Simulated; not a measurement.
## Liquid Al at 1200 K (136 atoms): a reference run and its variants

Density of this cell: 2.36 g/cm³. The cell holds 136 atoms: 136 Al. Its edges and angles: a = 13.715 Å, b = 13.715 Å, c = 13.715 Å, α = 90.0°, β = 90.0°, γ = 90.0°. 136 atoms (136 Al) placed at random at 2.39 g/cm³, melted at 1500 K for 10 ps at fixed volume with the Finnis-Sinclair Al potential (Mendelev, file Al_mm.eam.fs of the LAMMPS distribution). Snapshot at the end of a hold of 10 ps at 1200 K and zero pressure.

Geometry: as built.

Reference run: Kohn-Sham DFT, PBE, PAW (set soft_2), plane waves (unnamed code), cutoff 420 eV, Γ point, fermi-dirac smearing of 0.1 eV.

| Item | Value |
| --- | --- |
| r.m.s. force component | 0.98 eV/Å |
| pressure | 2.379 GPa |
| spacing of highest filled and lowest empty level | 0.0492 eV |
| SCF cycles | 8 |
| time | 19 s on 4 threads of Intel Xeon Platinum 8488C (Sapphire Rapids), shared host |

**Question.** The same geometry is run again with each of these changes. How far do the results move, and how long does each run take?
- k-mesh 2×2×2
- support functions medium
- dispersion D4
- cutoff 200 eV
- functional revPBE
- functional PBEsol
- norm-conserving potentials (544 eV)
- support functions high
- crystal.symmetry.detect = false

Differences are against the plane-wave reference (Kohn-Sham DFT, PBE, PAW (set soft_2), plane waves), whose r.m.s. force component is 0.980 eV/Å. Energies are set beside the reference only for runs with its functional, potentials and electron count. The program adds a Pulay correction for the finite basis to its stress, so pressure follows the cutoff otherwise than in a code without one. Times are for 4 threads of Intel Xeon Platinum 8488C (Sapphire Rapids), shared host. The reference's time includes grids, which some other runs skip.

```
                                run  Δ force, r.m.s. (meV/Å)  share of r.m.s. force (%)  Δ energy (meV/atom)  Δ pressure (GPa)  cycles     time  host memory (GiB)
                          reference                        -                          -                    -                 -       8     19 s                2.8
                       k-mesh 2×2×2                     77.6                       7.92                 2.83            0.0206       7  3.7 min                7.4
           support functions medium                    0.425                     0.0434               -0.576           -0.0025       9     63 s                2.7
                      dispersion D4                     4.90                      0.500                    -             -2.46       8     20 s                2.8
                      cutoff 200 eV                      103                       10.5                  259              2.15       9    8.2 s                1.2
                  functional revPBE                     29.4                       3.00                    -             0.923       8     17 s                2.8
                  functional PBEsol                     13.5                       1.38                    -             -1.38       8     18 s                2.8
norm-conserving potentials (544 eV)                     2.52                      0.257                    -           -0.0149       9     24 s                3.6
             support functions high                    0.201                     0.0205               -0.583           -0.0046      18  4.4 min                6.1
    crystal.symmetry.detect = false                        0                          0                    -                 0       8     20 s                2.8
```

Among the changes of functional, dispersion, potentials or spin set against this reference, functional revPBE moves the forces most, by 29 meV/Å r.m.s. (3.0 %). Among numerical settings the force difference runs from 0 meV/Å (crystal.symmetry.detect = false) to 103 meV/Å (cutoff 200 eV). The tighter setting k-mesh 2×2×2 moves forces by 7.9 %, so the reference isn't converged in that respect. At 136 atoms the fastest of the runs at a preset level, support functions medium, takes roughly 3.3 times the time of plane waves (whose run also made extra analyses, so the like-for-like ratio is larger), in 9 SCF cycles against 8. Differences between support functions and plane waves include what basis error the plane-wave run still has. 

[Logs are printed without paths, hosts, clocks, repeated set-up lines and the standing remarks that a program may print on its own settings, such as how far it seeks lower states.]

[Hosts, paths, dates, database ids (printed as entryN), source tags and the programs' standing remarks are cut or masked in the printed files.]
